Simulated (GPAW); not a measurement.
## Ti2CS2 MXene monolayer in an electric field

Aim: the dipole that a field along the normal induces in Ti2CS2 MXene monolayer.

Program: GPAW 26.7.0. Level of theory: GPAW, PAW setups; layer in a repeated cell with vacuum, relaxation of atoms and in-plane cell, in the first sound run; inputs show where later runs differ. Results are calculated unless marked as measured.

## (1) Starting point

The cell holds 5 atoms: 2 S, 2 Ti and 1 C. Cell: a = 3.100 Å, b = 3.100 Å, c = 19.909 Å, α = 90.0°, β = 90.0°, γ = 120.0°. Vacuum lies along c.

## (2) Relaxation

The atoms are relaxed first, since the surface dipole, and with it the work function, follows the positions of the outer layers.

Input file run.py:

```python
import json
import numpy as np
from ase import Atoms
from ase.filters import FrechetCellFilter
from ase.optimize import BFGS
from gpaw import GPAW, PW

slab = Atoms(
    ['S', 'Ti', 'C', 'Ti', 'S'],
    positions=[
        [-0.00000, 1.78992, 7.00000],
        [1.55012, 0.89496, 8.73097],
        [0.00000, 0.00000, 9.95425],
        [-0.00000, 1.78992, 11.17752],
        [1.55012, 0.89496, 12.90849]],
    cell=[[3.10024, 0.0, 0.0], [-1.55012, 2.68489, 0.0], [0.0, 0.0, 19.9085]],
    pbc=[True, True, True])

slab.calc = GPAW(mode=PW(600), xc='PBE', kpts={'size': (12, 12, 1), 'gamma': True},
                 occupations={'name': 'fermi-dirac', 'width': 0.05}, nbands='160%',
                 convergence={'density': 1e-05}, maxiter=200,
                 symmetry={'tolerance': 1e-3}, txt='slab.txt')
result = {}
# The in-plane cell is free; stress needs a cell that repeats along all three vectors
path = []
opt = BFGS(FrechetCellFilter(slab, mask=[1, 1, 0, 0, 0, 1]), maxstep=0.2)
opt.attach(lambda: path.append((slab.get_potential_energy(), slab.positions.tolist(), slab.get_forces().tolist())))
result['relaxed'] = bool(opt.run(fmax=0.02, steps=45))
result['path'] = path
result['cell'] = slab.cell.tolist()
print('in-plane lattice', slab.cell.cellpar().round(4)[[0, 1, 5]])
energy = slab.get_potential_energy()
fermi = slab.calc.get_fermi_level()
v = slab.calc.get_electrostatic_potential().mean((0, 1)) - fermi
n = slab.calc.get_pseudo_density().mean((0, 1))
L = slab.cell[2, 2]
z = np.arange(len(v)) * L / len(v)
low, high = slab.positions[:, 2].min(), slab.positions[:, 2].max()
below, above = np.interp([low - 4.8, high + 4.8], z, v)
slopes = [np.interp(x, z, np.gradient(v, z)) for x in (low - 4.8, high + 4.8)]
eps = np.array([[slab.calc.get_eigenvalues(k, s) for k in range(len(slab.calc.get_ibz_k_points()))]
                for s in range(slab.calc.get_number_of_spins())]) - fermi
top, bottom = eps[eps < 0].max(), eps[eps > 0].min()
dipole = slab.get_dipole_moment()[2]
print(f'energy {energy:.4f} eV, Fermi level {fermi:.4f} eV, dipole {dipole:.5f} e A')
print(f'potential 4.8 A off the faces, from the Fermi level: lower {below:.4f} eV, upper {above:.4f} eV')
print(f'slope of the potential there: lower {slopes[0]:.5f}, upper {slopes[1]:.5f} eV/A')
print(f'nearest levels on the mesh: {top:.4f} and {bottom:.4f} eV')
print('magnetic moment', round(slab.get_magnetic_moment(), 3))
result.update(energy=energy, fermi=fermi, dipole=dipole, below=below, above=above, slopes=slopes, edges=[top, bottom],
              z=z.tolist(), v=v.tolist(), n=n.tolist(), positions=slab.positions.tolist(),
              forces=slab.get_forces(apply_constraint=False).tolist(), moments=slab.get_magnetic_moments().tolist())
json.dump(result, open('result.json', 'w'))
```

The run is started by

```console
> OMP_NUM_THREADS=1 OPENBLAS_NUM_THREADS=1 python run.py
```

Log:

```text
Step          Energy          fmax
BFGS:    0      -35.637486        1.356703
BFGS:    1      -35.717695        1.119442
BFGS:    2      -35.833808        0.778742
BFGS:    3      -35.856092        0.637998
BFGS:    4      -35.974450        0.130411
BFGS:    5      -35.976236        0.056143
BFGS:    6      -35.976674        0.046536
BFGS:    7      -35.977394        0.040041
BFGS:    8      -35.977763        0.018902
in-plane lattice [  3.1973   3.1973 120.    ]
energy -35.9748 eV, Fermi level -0.5057 eV, dipole -0.00012 e A
potential 4.8 A off the faces, from the Fermi level: lower 6.1590 eV, upper 6.1596 eV
slope of the potential there: lower -0.00015, upper -0.00011 eV/A
nearest levels on the mesh: -0.0895 and 0.1144 eV
magnetic moment 0.0
```

Elapsed: 16 min, on 1 thread of Intel Xeon Platinum 8259CL at 2.50GHz (Skylake/Cascade Lake), shared host; peak memory 0.4 GiB.

This step gave:

| Quantity | Value |
| --- | --- |
| dipole along the normal | -1.23e-4 e·Å |
| levels nearest the Fermi level on the mesh | -0.08955, 0.1144 eV from the Fermi level |

The electrostatic potential energy of an electron (without an applied field's), less the Fermi level, planar mean oscillates, so the rows of the table below give means over windows of 1.49 Å about each position, cut where the curve ends. Its maxima inside the range that stand out by 2 % of the span (Å: eV): 8.0: -4.35, 9.5: -5.63, 10.5: -5.63, 11.9: -4.35. Its minima: 7.2: -17.9, 8.7: -16.1, 10.0: -10.4, 11.2: -16.1, 12.7: -17.9.

Table of electrostatic potential energy of an electron (without an applied field's), less the Fermi level, planar mean by z; means over each step:

z (Å), electrostatic potential energy of an electron (without an applied field's), less the Fermi level, planar mean (eV) and a bar from the least value:
```
     0.74        6.2 ##############################
     2.23        6.2 ##############################
     3.72        6.2 ##############################
     5.21        5.9 ##############################
     6.70       -5.5 #########
     8.19       -9.8 #
     9.68       -8.2 ####
    11.17      -10.5 
    12.66       -9.3 ##
    14.15        5.0 ############################
    15.64        6.1 ##############################
    17.13        6.2 ##############################
    18.62        6.2 ##############################
```

The pseudo valence density, planar mean by z:

z (Å), pseudo valence density, planar mean (e/Å³) and a bar:
```
        4       0.00 
        5       0.00 
        6       0.07 ##
        7       0.41 ##########
        8       0.45 ###########
        9       1.07 ##########################
       10       0.50 ############
       11       1.21 ##############################
       12       0.43 ###########
       13       0.41 ##########
       14       0.05 #
       15       0.00 
       16       0.00
```

The relaxation lowered the energy of the cell by 0.346 eV (energies extrapolated to zero smearing; the optimiser's log prints free energies). The largest force left on a free atom is 0.019 eV/Å.

## (3) The slab's potential

The work function is the vacuum plateau of the electrostatic potential less the Fermi level; a dipole layer lets the two faces have plateaus of their own.

This step: GPAW, PAW setups; slab in vacuum (GPAW 26.7.0).

The cell differs from the one that the last finished run ended in (c 19.909 → 19.525 Å).

run.py, as its differences from that of step 2:

```diff
@@ -3,4 +3,2 @@
 from ase import Atoms
-from ase.filters import FrechetCellFilter
-from ase.optimize import BFGS
 from gpaw import GPAW, PW
@@ -10,23 +8,16 @@
     positions=[
-        [-0.00000, 1.78992, 7.00000],
-        [1.55012, 0.89496, 8.73097],
-        [0.00000, 0.00000, 9.95425],
-        [-0.00000, 1.78992, 11.17752],
-        [1.55012, 0.89496, 12.90849]],
-    cell=[[3.10024, 0.0, 0.0], [-1.55012, 2.68489, 0.0], [0.0, 0.0, 19.9085]],
-    pbc=[True, True, True])
+        [-0.00000, 1.84597, 7.00000],
+        [1.59866, 0.92298, 8.54444],
+        [0.00000, 0.00000, 9.76272],
+        [-0.00000, 1.84597, 10.98098],
+        [1.59866, 0.92298, 12.52542]],
+    cell=[[3.19732, -0.0, 0.0], [-1.59866, 2.76896, 0.0], [0.0, 0.0, 19.5254]],
+    pbc=[True, True, False])
 
-slab.calc = GPAW(mode=PW(600), xc='PBE', kpts={'size': (12, 12, 1), 'gamma': True},
+slab.calc = GPAW(mode=PW(500), xc='PBE', kpts={'size': (12, 12, 1), 'gamma': True},
                  occupations={'name': 'fermi-dirac', 'width': 0.05}, nbands='160%',
                  convergence={'density': 1e-05}, maxiter=200,
+                 poissonsolver={'dipolelayer': 'xy'},
                  symmetry={'tolerance': 1e-3}, txt='slab.txt')
 result = {}
-# The in-plane cell is free; stress needs a cell that repeats along all three vectors
-path = []
-opt = BFGS(FrechetCellFilter(slab, mask=[1, 1, 0, 0, 0, 1]), maxstep=0.2)
-opt.attach(lambda: path.append((slab.get_potential_energy(), slab.positions.tolist(), slab.get_forces().tolist())))
-result['relaxed'] = bool(opt.run(fmax=0.02, steps=45))
-result['path'] = path
-result['cell'] = slab.cell.tolist()
-print('in-plane lattice', slab.cell.cellpar().round(4)[[0, 1, 5]])
 energy = slab.get_potential_energy()
```

Log:

```text
energy -35.9198 eV, Fermi level -0.3950 eV, dipole 0.00034 e A
potential 4.8 A off the faces, from the Fermi level: lower 6.1633 eV, upper 6.1565 eV
slope of the potential there: lower -0.00004, upper 0.00004 eV/A
nearest levels on the mesh: -0.0895 and 0.1143 eV
magnetic moment 0.0
```

The job ended after 2.1 min (1 thread; peak memory 0.25 GiB).

This step gave:

- dipole along the normal: 3.45e-4 e·Å
- levels nearest the Fermi level on the mesh: -0.08952, 0.1143 eV from the Fermi level
- upper work function: 6.156 eV
- lower work function: 6.163 eV

The electrostatic potential energy of an electron (without an applied field's), less the Fermi level, planar mean oscillates, so the rows of the table below give means over windows of 1.58 Å about each position, cut where the curve ends. Its maxima inside the range that stand out by 2 % of the span (Å: eV): 7.7: -4.31, 9.3: -5.59, 10.2: -5.60, 11.8: -4.31. Its minima: 7.0: -17.8, 8.6: -16.1, 9.8: -10.4, 11.0: -16.1, 12.6: -17.8.

Table of electrostatic potential energy of an electron (without an applied field's), less the Fermi level, planar mean by z; means over each step:

```tsv
z (Å)	electrostatic potential energy of an electron (without an applied field's), less the Fermi level, planar mean (eV)
0.79	6.16
2.37	6.16
3.95	6.16
5.53	5.01
7.11	-9.09
8.69	-10.3
10.27	-9.77
11.85	-10.3
13.43	0.271
15.01	6.11
16.59	6.16
18.17	6.16
```

Table of pseudo valence density, planar mean by z:

```tsv
z (Å)	pseudo valence density, planar mean (e/Å³)
3.5	4.3e-5
4.0	2.1e-4
4.5	9.9e-4
5.0	0.00484
5.5	0.0252
6.0	0.118
6.5	0.357
7.0	0.401
7.5	0.462
8.0	0.563
8.5	1.34
9.0	0.738
9.5	0.488
10.0	0.489
10.5	0.703
11.0	1.36
11.5	0.602
12.0	0.457
12.5	0.403
13.0	0.366
13.5	0.128
14.0	0.0271
14.5	0.00520
15.0	0.00109
15.5	2.2e-4
16.0	4.6e-5
```

The potential is flat to 4.4e-5 eV/Å where it is read, so the vacuum is wide enough.

## (4) In a field

A uniform field along the normal polarises the slab; the atoms stay fixed, so this is the electronic response alone.

run.py, as its differences from that of step 3:

```diff
@@ -4,2 +4,3 @@
 from gpaw import GPAW, PW
+from gpaw.external import ConstantElectricField
 
@@ -20,2 +21,3 @@
                  poissonsolver={'dipolelayer': 'xy'},
+                 external=ConstantElectricField(-0.2, [0, 0, 1]),
                  symmetry={'tolerance': 1e-3}, txt='slab.txt')
```

Log:

```text
energy -35.9271 eV, Fermi level -0.3959 eV, dipole -0.07341 e A
potential 4.8 A off the faces, from the Fermi level: lower 5.4114 eV, upper 6.9119 eV
slope of the potential there: lower -0.00009, upper 0.00001 eV/A
nearest levels on the mesh: -0.0896 and 0.1143 eV
magnetic moment 0.0
```

The job ended after 9.1 min (1 thread; peak memory 0.5 GiB).

Numbers from this step:

```
dipole along the normal                                         : -0.07341 e·Å
levels nearest the Fermi level on the mesh                      : -0.08955, 0.1143 eV from the Fermi level
potential below the slab, the applied field's own ramp left out : 5.411 eV from the Fermi level
potential above the slab, the applied field's own ramp left out : 6.912 eV from the Fermi level
```

The electrostatic potential energy of an electron (without an applied field's), less the Fermi level, planar mean oscillates, so the rows of the table below give means over windows of 1.58 Å about each position, cut where the curve ends. Its maxima inside the range that stand out by 2 % of the span (Å: eV): 7.7: -4.71, 9.3: -5.69, 10.2: -5.50, 11.8: -3.91, 18.2: 6.91. Its minima: 7.0: -18.3, 8.6: -16.3, 9.8: -10.4, 11.0: -15.9, 12.6: -17.2.

Table of electrostatic potential energy of an electron (without an applied field's), less the Fermi level, planar mean by z; means over each step:

z (Å), electrostatic potential energy of an electron (without an applied field's), less the Fermi level, planar mean (eV) and a bar from the least value:
```
     0.79        5.5 ############################
     2.37        5.4 ###########################
     3.95        5.4 ###########################
     5.53        4.3 ##########################
     7.11       -9.6 ##
     8.69      -10.6 
    10.27       -9.7 ##
    11.85       -9.9 #
    13.43        0.9 ####################
    15.01        6.9 ##############################
    16.59        6.9 ##############################
    18.17        6.9 ##############################
```

The dipole is now -0.0734 e Å, against 3.4e-4 in the run without a field.

## (5) Field on

run.py, as its differences from that of step 4:

```diff
@@ -21,3 +21,3 @@
                  poissonsolver={'dipolelayer': 'xy'},
-                 external=ConstantElectricField(-0.2, [0, 0, 1]),
+                 external=ConstantElectricField(-0.1, [0, 0, 1]),
                  symmetry={'tolerance': 1e-3}, txt='slab.txt')
```

Log:

```text
energy -35.9216 eV, Fermi level -0.3952 eV, dipole -0.03670 e A
potential 4.8 A off the faces, from the Fermi level: lower 5.7853 eV, upper 6.5355 eV
slope of the potential there: lower -0.00007, upper 0.00002 eV/A
nearest levels on the mesh: -0.0895 and 0.1143 eV
magnetic moment 0.0
```

Wall time 6.6 min (1 thread); peak memory 0.5 GiB.

This step gave:

```yaml
dipole_along_the_normal: -0.03670 e·Å
levels_nearest_the_fermi_level_on_the_mesh: -0.08953, 0.1143 eV from the Fermi level
potential_below_the_slab_the_applied_field_s_own_ramp_left_out: 5.785 eV from the Fermi level
potential_above_the_slab_the_applied_field_s_own_ramp_left_out: 6.535 eV from the Fermi level
```

The electrostatic potential energy of an electron (without an applied field's), less the Fermi level, planar mean oscillates, so the rows of the table below give means over windows of 1.58 Å about each position, cut where the curve ends. Its maxima inside the range that stand out by 2 % of the span (Å: eV): 7.7: -4.51, 9.3: -5.64, 10.2: -5.55, 11.8: -4.11. Its minima: 7.0: -18.0, 8.6: -16.2, 9.8: -10.4, 11.0: -16.0, 12.6: -17.5.

The electrostatic potential energy of an electron (without an applied field's), less the Fermi level, planar mean by z; means over each step:

```tsv
z (Å)	electrostatic potential energy of an electron (without an applied field's), less the Fermi level, planar mean (eV)
0.79	5.83
2.37	5.79
3.95	5.78
5.53	4.65
7.11	-9.35
8.69	-10.4
10.27	-9.72
11.85	-10.1
13.43	0.610
15.01	6.49
16.59	6.54
18.17	6.54
```

The dipole is now -0.0367 e Å, against 3.4e-4 in the run without a field.

## (6) Field on

run.py, as its differences from that of step 5:

```diff
@@ -21,3 +21,3 @@
                  poissonsolver={'dipolelayer': 'xy'},
-                 external=ConstantElectricField(-0.1, [0, 0, 1]),
+                 external=ConstantElectricField(-0.05, [0, 0, 1]),
                  symmetry={'tolerance': 1e-3}, txt='slab.txt')
```

Log:

```text
energy -35.9202 eV, Fermi level -0.3951 eV, dipole -0.01835 e A
potential 4.8 A off the faces, from the Fermi level: lower 5.9725 eV, upper 6.3476 eV
slope of the potential there: lower -0.00005, upper 0.00003 eV/A
nearest levels on the mesh: -0.0895 and 0.1143 eV
magnetic moment 0.0
```

Elapsed: 7.4 min, on 1 thread; peak memory 0.5 GiB.

## (7) In a field

run.py, as its differences from that of step 6:

```diff
@@ -21,3 +21,3 @@
                  poissonsolver={'dipolelayer': 'xy'},
-                 external=ConstantElectricField(-0.05, [0, 0, 1]),
+                 external=ConstantElectricField(0.05, [0, 0, 1]),
                  symmetry={'tolerance': 1e-3}, txt='slab.txt')
```

Log:

```text
energy -35.9202 eV, Fermi level -0.3951 eV, dipole 0.01835 e A
potential 4.8 A off the faces, from the Fermi level: lower 6.3476 eV, upper 5.9725 eV
slope of the potential there: lower -0.00003, upper 0.00005 eV/A
nearest levels on the mesh: -0.0895 and 0.1143 eV
magnetic moment 0.0
```

Wall time 6.9 min (1 thread); peak memory 0.5 GiB.

## (8) Field on

run.py, as its differences from that of step 7:

```diff
@@ -21,3 +21,3 @@
                  poissonsolver={'dipolelayer': 'xy'},
-                 external=ConstantElectricField(0.05, [0, 0, 1]),
+                 external=ConstantElectricField(0.1, [0, 0, 1]),
                  symmetry={'tolerance': 1e-3}, txt='slab.txt')
```

Log:

```text
energy -35.9216 eV, Fermi level -0.3952 eV, dipole 0.03670 e A
potential 4.8 A off the faces, from the Fermi level: lower 6.5354 eV, upper 5.7853 eV
slope of the potential there: lower -0.00002, upper 0.00007 eV/A
nearest levels on the mesh: -0.0895 and 0.1143 eV
magnetic moment 0.0
```

It took 7.7 min on 1 thread; peak memory 0.5 GiB.

The electrostatic potential energy of an electron (without an applied field's), less the Fermi level, planar mean oscillates, so the rows of the table below give means over windows of 1.58 Å about each position, cut where the curve ends. Its maxima inside the range that stand out by 2 % of the span (Å: eV): 7.7: -4.11, 9.3: -5.55, 10.2: -5.64, 11.8: -4.51. Its minima: 7.0: -17.5, 8.6: -16.0, 9.8: -10.4, 11.0: -16.2, 12.6: -18.0.

Electrostatic potential energy of an electron (without an applied field's), less the Fermi level, planar mean against z; means over each step:

```tsv
z (Å)	electrostatic potential energy of an electron (without an applied field's), less the Fermi level, planar mean (eV)
0.79	6.49
2.37	6.54
3.95	6.53
5.53	5.37
7.11	-8.84
8.69	-10.2
10.27	-9.82
11.85	-10.5
13.43	-0.0618
15.01	5.74
16.59	5.79
18.17	5.79
```

The dipole is now 0.0367 e Å, against 3.4e-4 in the run without a field.

## (9) Field on

run.py, as its differences from that of step 8:

```diff
@@ -21,3 +21,3 @@
                  poissonsolver={'dipolelayer': 'xy'},
-                 external=ConstantElectricField(0.1, [0, 0, 1]),
+                 external=ConstantElectricField(0.2, [0, 0, 1]),
                  symmetry={'tolerance': 1e-3}, txt='slab.txt')
```

Log:

```text
energy -35.9271 eV, Fermi level -0.3959 eV, dipole 0.07341 e A
potential 4.8 A off the faces, from the Fermi level: lower 6.9119 eV, upper 5.4115 eV
slope of the potential there: lower -0.00001, upper 0.00009 eV/A
nearest levels on the mesh: -0.0896 and 0.1143 eV
magnetic moment 0.0
```

The job ended after 8.6 min (1 thread; peak memory 0.5 GiB).

The dipole is now 0.0734 e Å, against 3.4e-4 in the run without a field.

(Continued in part 2 of 2.)

[Logs are printed without paths, hosts, clocks, repeated set-up lines and the standing remarks that a program may print on its own settings, such as how far it seeks lower states.]

[Hosts, paths, dates, database ids (printed as entryN), source tags and the programs' standing remarks are cut or masked in the printed files.]
